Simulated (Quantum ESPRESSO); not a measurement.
# Germanium (Fd-3m): modes at Γ and the response to a field, part 2 of 4

Which modes does Germanium (Fd-3m) have at the zone centre?

Quantum ESPRESSO 7.5; DFT LDA, scalar-relativistic, plane waves, PseudoDojo norm-conserving pseudopotentials.

So far. Step 2 (A first look): A gap of 0.27 eV on this mesh is too small to trust, so smearing is kept; the start stands at -1.4 GPa. Step 4 (Self-consistent run for the response): The cell stands at -0.008 GPa, close enough for phonons.

## (5) Zone-centre response

At q = 0 one unit cell holds all displacements; symmetry groups them into irreducible representations that are solved one by one. The response to a field gives ε∞ and the Born charges, which polar modes need.

Contents of ph.in:

```
phonons
 &inputph
    prefix='x',
    outdir='./tmp',
    fildyn='g.dyn',
    tr2_ph=1.0d-18,
    epsil=.true.,
 /
0.000000000000 0.000000000000 0.000000000000
```

Started as:

```sh
$ OMP_NUM_THREADS=1 mpirun -n 4 ph.x -nk 4 -in ph.in > ph.out
```

Output:

```text
[banners, grids, parts of the stress and lines that vanish by symmetry left out]
[banner, memory and clock lines left out]
Program PHONON v.7.5

     ./tmp/x.save/

     IMPORTANT: XC functional enforced from input :
     Exchange-correlation= PW
                           (   1   4   0   0   0   0   0)
     Any further DFT definition will be discarded
     Please, verify this is what you really want

     G-vector sticks info

     Reading collected, re-writing distributed wavefunctions in ./tmp/

     Number and degeneracy of irreps per q-point
       N         xq(1)         xq(2)         xq(3)   N irreps
       1   0.000000000   0.000000000   0.000000000       2
        3   3

     Calculation of q =    0.0000000   0.0000000   0.0000000

     phonons

     bravais-lattice index     =            2
     lattice parameter (alat)  =      10.6204  a.u.
     unit-cell volume          =     299.4758 (a.u.)^3
     number of atoms/cell      =            2
     number of atomic types    =            1
     kinetic-energy cut-off    =      86.0000  Ry
     charge density cut-off    =     344.0000  Ry
     convergence threshold     =      1.0E-18
     beta                      =       0.7000
     number of iterations used =            4
     Exchange-correlation= PW
                           (   1   4   0   0   0   0   0)

     celldm(1)=   10.62039  celldm(2)=    0.00000  celldm(3)=    0.00000
     celldm(4)=    0.00000  celldm(5)=    0.00000  celldm(6)=    0.00000

     crystal axes: (cart. coord. in units of alat)
               a(1) = ( -0.5000  0.0000  0.5000 )
               a(2) = (  0.0000  0.5000  0.5000 )
               a(3) = ( -0.5000  0.5000  0.0000 )

     reciprocal axes: (cart. coord. in units 2 pi/alat)
               b(1) = ( -1.0000 -1.0000  1.0000 )
               b(2) = (  1.0000  1.0000  1.0000 )
               b(3) = ( -1.0000  1.0000 -1.0000 )

     Atoms inside the unit cell:

     Cartesian axes

     site n.  atom      mass           positions (alat units)
        1  Ge     72.6300   tau(    1) = (   -0.50000    0.50000    0.50000  )
        2  Ge     72.6300   tau(    2) = (   -0.25000    0.25000    0.25000  )

     Computing dynamical matrix for
                    q = (   0.0000000   0.0000000   0.0000000 )

     49 Sym.Ops. (with q -> -q+G )

     G cutoff =  982.8332  (  32311 G-vectors)     FFT grid: ( 48, 48, 48)
     number of k points=    60
                       cart. coord. in units 2pi/alat
        k(    1) = (  -0.0625000   0.0625000   0.0625000), wk =   0.0078125
        k(    2) = (  -0.1875000   0.1875000  -0.0625000), wk =   0.0234375
        k(    3) = (  -0.3125000   0.3125000  -0.1875000), wk =   0.0234375
        [... further k-points left out ...]

     PseudoPot. # 1 for Ge read from file:
     ./pseudo/Ge.upf
     Pseudo is Norm-conserving + core correction, Zval = 14.0
     Using radial grid of 1524 points,  6 beta functions with:
                l(1) =   0
                l(2) =   0
                l(3) =   1
                l(4) =   1
                l(5) =   2
                l(6) =   2

     Mode symmetry, O_h (m-3m)  point group:

     Electric field:
     Dielectric constant
     Born effective charges as d Force / d E

     Atomic displacements:
     There are    2 irreducible representations

     Representation     1      3 modes -  To be done

     Representation     2      3 modes -  To be done

     Alpha used in Ewald sum =   2.8000

     Electric Fields Calculation

      iter #   1   av.it.:   7.6
      thresh= 1.000E-02 alpha_mix =  0.700 |ddv_scf|^2 =  5.635E-08

      iter #   2   av.it.:  15.1
      thresh= 2.374E-05 alpha_mix =  0.700 |ddv_scf|^2 =  1.267E-09

      iter #   3   av.it.:  16.2
      thresh= 3.560E-06 alpha_mix =  0.700 |ddv_scf|^2 =  1.623E-10

      iter #   4   av.it.:  16.0
      thresh= 1.274E-06 alpha_mix =  0.700 |ddv_scf|^2 =  5.587E-12

      iter #   5   av.it.:  15.7
      thresh= 2.364E-07 alpha_mix =  0.700 |ddv_scf|^2 =  1.741E-14

      iter #   6   av.it.:  15.7
      thresh= 1.320E-08 alpha_mix =  0.700 |ddv_scf|^2 =  3.309E-17

      iter #   7   av.it.:  16.2
      thresh= 5.753E-10 alpha_mix =  0.700 |ddv_scf|^2 =  1.917E-18

      iter #   8   av.it.:  16.0
      thresh= 1.385E-10 alpha_mix =  0.700 |ddv_scf|^2 =  8.497E-21

     End of electric fields calculation

          Dielectric constant in cartesian axis

          (      22.006896563       0.000000000       0.000000000 )
          (       0.000000000      22.006896563      -0.000000000 )
          (       0.000000000      -0.000000000      22.006896563 )

          Effective charges (d Force / dE) in cartesian axis without acoustic sum rule applied (asr)

           atom    1  Ge    Mean Z*:       -0.01552
      Ex  (       -0.01552       -0.00000        0.00000 )
      Ey  (        0.00000       -0.01552       -0.00000 )
      Ez  (        0.00000       -0.00000       -0.01552 )
           atom    2  Ge    Mean Z*:       -0.01552
      Ex  (       -0.01552        0.00000        0.00000 )
      Ey  (        0.00000       -0.01552       -0.00000 )
      Ez  (        0.00000       -0.00000       -0.01552 )

          Effective charges Sum: Mean:       -0.03104
             -0.03104        0.00000        0.00000
              0.00000       -0.03104       -0.00000
              0.00000       -0.00000       -0.03104

          Effective charges (d Force / dE) in cartesian axis with asr applied:
           atom    1  Ge    Mean Z*:        0.00000
      E*x (       -0.00000       -0.00000        0.00000 )
      E*y (       -0.00000        0.00000       -0.00000 )
      E*z (        0.00000        0.00000        0.00000 )
           atom    2  Ge    Mean Z*:       -0.00000
      E*x (        0.00000        0.00000       -0.00000 )
      E*y (        0.00000       -0.00000        0.00000 )
      E*z (       -0.00000       -0.00000       -0.00000 )

     Representation #   1 modes #   1   2   3

     Self-consistent Calculation

      iter #   1   av.it.:  10.7
      thresh= 1.000E-02 alpha_mix =  0.700 |ddv_scf|^2 =  3.357E-06

      iter #   2   av.it.:  16.5
      thresh= 1.832E-04 alpha_mix =  0.700 |ddv_scf|^2 =  8.644E-07

      iter #   3   av.it.:  16.0
      thresh= 9.297E-05 alpha_mix =  0.700 |ddv_scf|^2 =  4.335E-10

      iter #   4   av.it.:  16.0
      thresh= 2.082E-06 alpha_mix =  0.700 |ddv_scf|^2 =  1.659E-11

      iter #   5   av.it.:  15.4
      thresh= 4.074E-07 alpha_mix =  0.700 |ddv_scf|^2 =  3.039E-14

      iter #   6   av.it.:  15.1
      thresh= 1.743E-08 alpha_mix =  0.700 |ddv_scf|^2 =  6.828E-16

[...]
End of self-consistent calculation

     Convergence has been achieved

     Representation #   2 modes #   4   5   6

     Self-consistent Calculation

[...]
iter #   2   av.it.:  16.6
      thresh= 1.589E-04 alpha_mix =  0.700 |ddv_scf|^2 =  6.858E-07

      iter #   3   av.it.:  16.1
      thresh= 8.281E-05 alpha_mix =  0.700 |ddv_scf|^2 =  4.380E-10

      iter #   4   av.it.:  15.3
      thresh= 2.093E-06 alpha_mix =  0.700 |ddv_scf|^2 =  1.772E-12

      iter #   5   av.it.:  15.3
      thresh= 1.331E-07 alpha_mix =  0.700 |ddv_scf|^2 =  5.370E-14

      iter #   6   av.it.:  15.7
      thresh= 2.317E-08 alpha_mix =  0.700 |ddv_scf|^2 =  3.319E-16

      iter #   7   av.it.:  16.0
      thresh= 1.822E-09 alpha_mix =  0.700 |ddv_scf|^2 =  1.101E-18

      iter #   8   av.it.:  16.0
      thresh= 1.049E-10 alpha_mix =  0.700 |ddv_scf|^2 =  7.747E-20

     End of self-consistent calculation

     Convergence has been achieved

     Number of q in the star =    1
     List of q in the star:
          1   0.000000000   0.000000000   0.000000000

          Dielectric constant in cartesian axis

          (      22.006896563       0.000000000       0.000000000 )
          (       0.000000000      22.006896563      -0.000000000 )
          (       0.000000000      -0.000000000      22.006896563 )

          Effective charges (d Force / dE) in cartesian axis without acoustic sum rule applied (asr)

           atom    1  Ge    Mean Z*:       -0.01552
      Ex  (       -0.01552       -0.00000        0.00000 )
      Ey  (        0.00000       -0.01552       -0.00000 )
      Ez  (        0.00000       -0.00000       -0.01552 )
           atom    2  Ge    Mean Z*:       -0.01552
      Ex  (       -0.01552        0.00000        0.00000 )
      Ey  (        0.00000       -0.01552       -0.00000 )
      Ez  (        0.00000       -0.00000       -0.01552 )

          Effective charges Sum: Mean:       -0.03104
             -0.03104        0.00000        0.00000
              0.00000       -0.03104       -0.00000
              0.00000       -0.00000       -0.03104

          Effective charges (d Force / dE) in cartesian axis with asr applied:
           atom    1  Ge    Mean Z*:        0.00000
      E*x (       -0.00000       -0.00000        0.00000 )
      E*y (       -0.00000        0.00000       -0.00000 )
      E*z (        0.00000        0.00000        0.00000 )
           atom    2  Ge    Mean Z*:       -0.00000
      E*x (        0.00000        0.00000       -0.00000 )
      E*y (        0.00000       -0.00000        0.00000 )
      E*z (       -0.00000       -0.00000       -0.00000 )

     Diagonalizing the dynamical matrix

     q = (    0.000000000   0.000000000   0.000000000 )

 **************************************************************************
     freq (    1) =       0.060211 [THz] =       2.008426 [cm-1]
     freq (    2) =       0.060211 [THz] =       2.008426 [cm-1]
     freq (    3) =       0.060211 [THz] =       2.008426 [cm-1]
     freq (    4) =       8.830083 [THz] =     294.539851 [cm-1]
     freq (    5) =       8.830083 [THz] =     294.539851 [cm-1]
     freq (    6) =       8.830083 [THz] =     294.539851 [cm-1]
 **************************************************************************

     Mode symmetry, O_h (m-3m)  point group:

     freq (   1-   3) =          2.0  [cm-1]   --> T_1u G_15  G_4- I
     freq (   4-   6) =        294.5  [cm-1]   --> T_2g G_25' G_5+ R
```

It took 8.2 min on 4 MPI ranks of Arm Neoverse V2, shared host; 33 min of CPU time.

Numbers from this step:

| Quantity | Value |
| --- | --- |
| miss of the charge sum rule | 0.03104 e |
| largest acoustic frequency at the zone centre before the sum rule | 2.01 cm⁻¹ |
| highest optical zone-centre mode (no LO-TO term) | 294.5 cm⁻¹ |
| lowest optical zone-centre mode | 294.5 cm⁻¹ |
| mean high-frequency dielectric constant | 22.01 |

Born charge (rows field, columns displacement), before the sum rule (e), principal values of the symmetric part by kind of site:

| atom | atoms with these values | low | middle | high | mean |
| --- | --- | --- | --- | --- | --- |
| Ge1 | 2 | -0.0155 | -0.0155 | -0.0155 | -0.0155 |

In full for Ge1:

```
-0.0155  0.0000  0.0000
 0.0000 -0.0155  0.0000
 0.0000  0.0000 -0.0155
```

High-frequency dielectric tensor:

```
22.01  0.00  0.00
 0.00 22.01  0.00
 0.00  0.00 22.01
```

The acoustic modes at Γ come out as far as 2.0 cm⁻¹ from zero, where they should vanish, a small numerical error; the Born charges miss their sum rule by 0.031 e, which is fair.

## (6) Zone-centre analysis

A rigid shift of the crystal must cost nothing, but grids and finite bases break this; the acoustic sum rule is imposed before the matrix is diagonalised again.

Contents of dynmat.in:

```
 &input
    fildyn='g.dyn',
    asr='simple',
    fileig='dynmat.eig',
    lperm=.true.,
 /
```

Started as:

```sh
$ dynmat.x -in dynmat.in > dynmat.out
```

Output:

```text
[banner, memory and clock lines left out]
Program DYNMAT v.7.5

     Reading Dynamical Matrix from file g.dyn
     ...Force constants read
     ...epsilon and Z* read
     A direction for q was not specified:TO-LO splitting will be absent

     Polarizability (A^3 units)
     multiply by 0.124964 for Clausius-Mossotti correction
        74.185172    0.000000    0.000000
         0.000000   74.185172   -0.000000
         0.000000   -0.000000   74.185172

     IR activities are in (D/A)^2/amu units

# mode   [cm-1]    [THz]      IR
    1      0.00    0.0000    0.0000
    2      0.00    0.0000    0.0000
    3      0.00    0.0000    0.0000
    4    294.53    8.8299    0.0000
    5    294.53    8.8299    0.0000
    6    294.53    8.8299    0.0000

Electronic dielectric permittivity tensor (relative, adimensional)
        22.006897    0.000000    0.000000
         0.000000   22.006897   -0.000000
         0.000000   -0.000000   22.006897

 ... with zone-center polar mode contributions
        22.006897    0.000000    0.000000
         0.000000   22.006897    0.000000
         0.000000    0.000000   22.006897
```

Wall time 0.45 s (1 thread).

Unit eigenvectors of the mass-weighted matrix after the sum rule; no LO-TO term. Modes at Γ:

| mode | frequency (cm⁻¹) | symmetry |
| --- | --- | --- |
| 1 | 0.0 | acoustic |
| 2 | 0.0 | acoustic |
| 3 | 0.0 | acoustic |
| 4 | 294.5 | T2g |
| 5 | 294.5 | T2g |
| 6 | 294.5 | T2g |

Displacements in mode 5 (294.5 cm⁻¹), the largest set to 1:
```
Ge1  0.00  0.00  1.00
Ge2  0.00  0.00 -1.00
```

The rule moves no optical mode by more than 0.1 cm⁻¹.

## (7) Ground state, volume × 0.94

Bonds stiffen under compression, so frequencies follow the volume; the atoms are not relaxed anew.

Contents of scf.in:

```
 &control
    calculation='scf',
    prefix='x',
    outdir='./tmp',
    pseudo_dir='./pseudo',
    tprnfor=.true.,
    tstress=.true.,
 /
 &system
    ibrav=2,
    celldm(1)=10.40358862,
    nat=2,
    ntyp=1,
    ecutwfc=86.0,
    occupations='fixed',
    nbnd=16,
 /
 &electrons
    conv_thr=1.0d-12,
    mixing_beta=0.7,
    electron_maxstep=100,
 /
ATOMIC_SPECIES
 Ge     72.6300  Ge.upf
ATOMIC_POSITIONS crystal
 Ge     0.500000000   0.500000000   0.500000000
 Ge     0.250000000   0.250000000   0.250000000
K_POINTS automatic
 8 8 8 1 1 1
```

Started as:

```sh
$ OMP_NUM_THREADS=1 mpirun -n 4 pw.x -nk 4 -in scf.in > scf.out
```

Output:

```text
[banners, grids, parts of the stress and lines that vanish by symmetry left out]
[banner, memory and clock lines left out]
Program PWSCF v.7.5

[...]
kinetic-energy cutoff     =      86.0000  Ry
     charge density cutoff     =     344.0000  Ry
     scf convergence threshold =      1.0E-12
[...]
Exchange-correlation= SLA  PW   NOGX NOGC
                           (   1   4   0   0   0   0   0)
[...]
48 Sym. Ops., with inversion, found (24 have fractional translation)
[...]
number of k points=    60
[...]
End of self-consistent calculation
[...]
highest occupied, lowest unoccupied level (ev):    10.3360   10.7934
!    total energy              =    -356.93780139 Ry
[...]
convergence has been achieved in   9 iterations
[...]
atom    1 type  1   force =     0.00000000    0.00000000    0.00000000
     atom    2 type  1   force =     0.00000000    0.00000000    0.00000000
     Total force =     0.000000     Total SCF correction =     0.000000
[...]
total   stress  (Ry/bohr**3)                   (kbar)     P=       51.80
[...]
XML data file, charge density, pseudopotentials, collected wavefunctions
```

It took 15 s on 4 MPI ranks.

This step gave:

```yaml
volume_per_atom: 20.86 Å³
pressure: 5.18 GPa
gap_on_the_k_mesh: 0.4574 eV
```

(Continued in part 3 of 4.)

[Host names and launcher messages were left out of these logs when they were recorded.]

[Logs are printed without paths, hosts, clocks, repeated set-up lines and the standing remarks that a program may print on its own settings, such as how far it seeks lower states.]

[Hosts, paths, dates, database ids (printed as entryN), source tags and the programs' standing remarks are cut or masked in the printed files.]
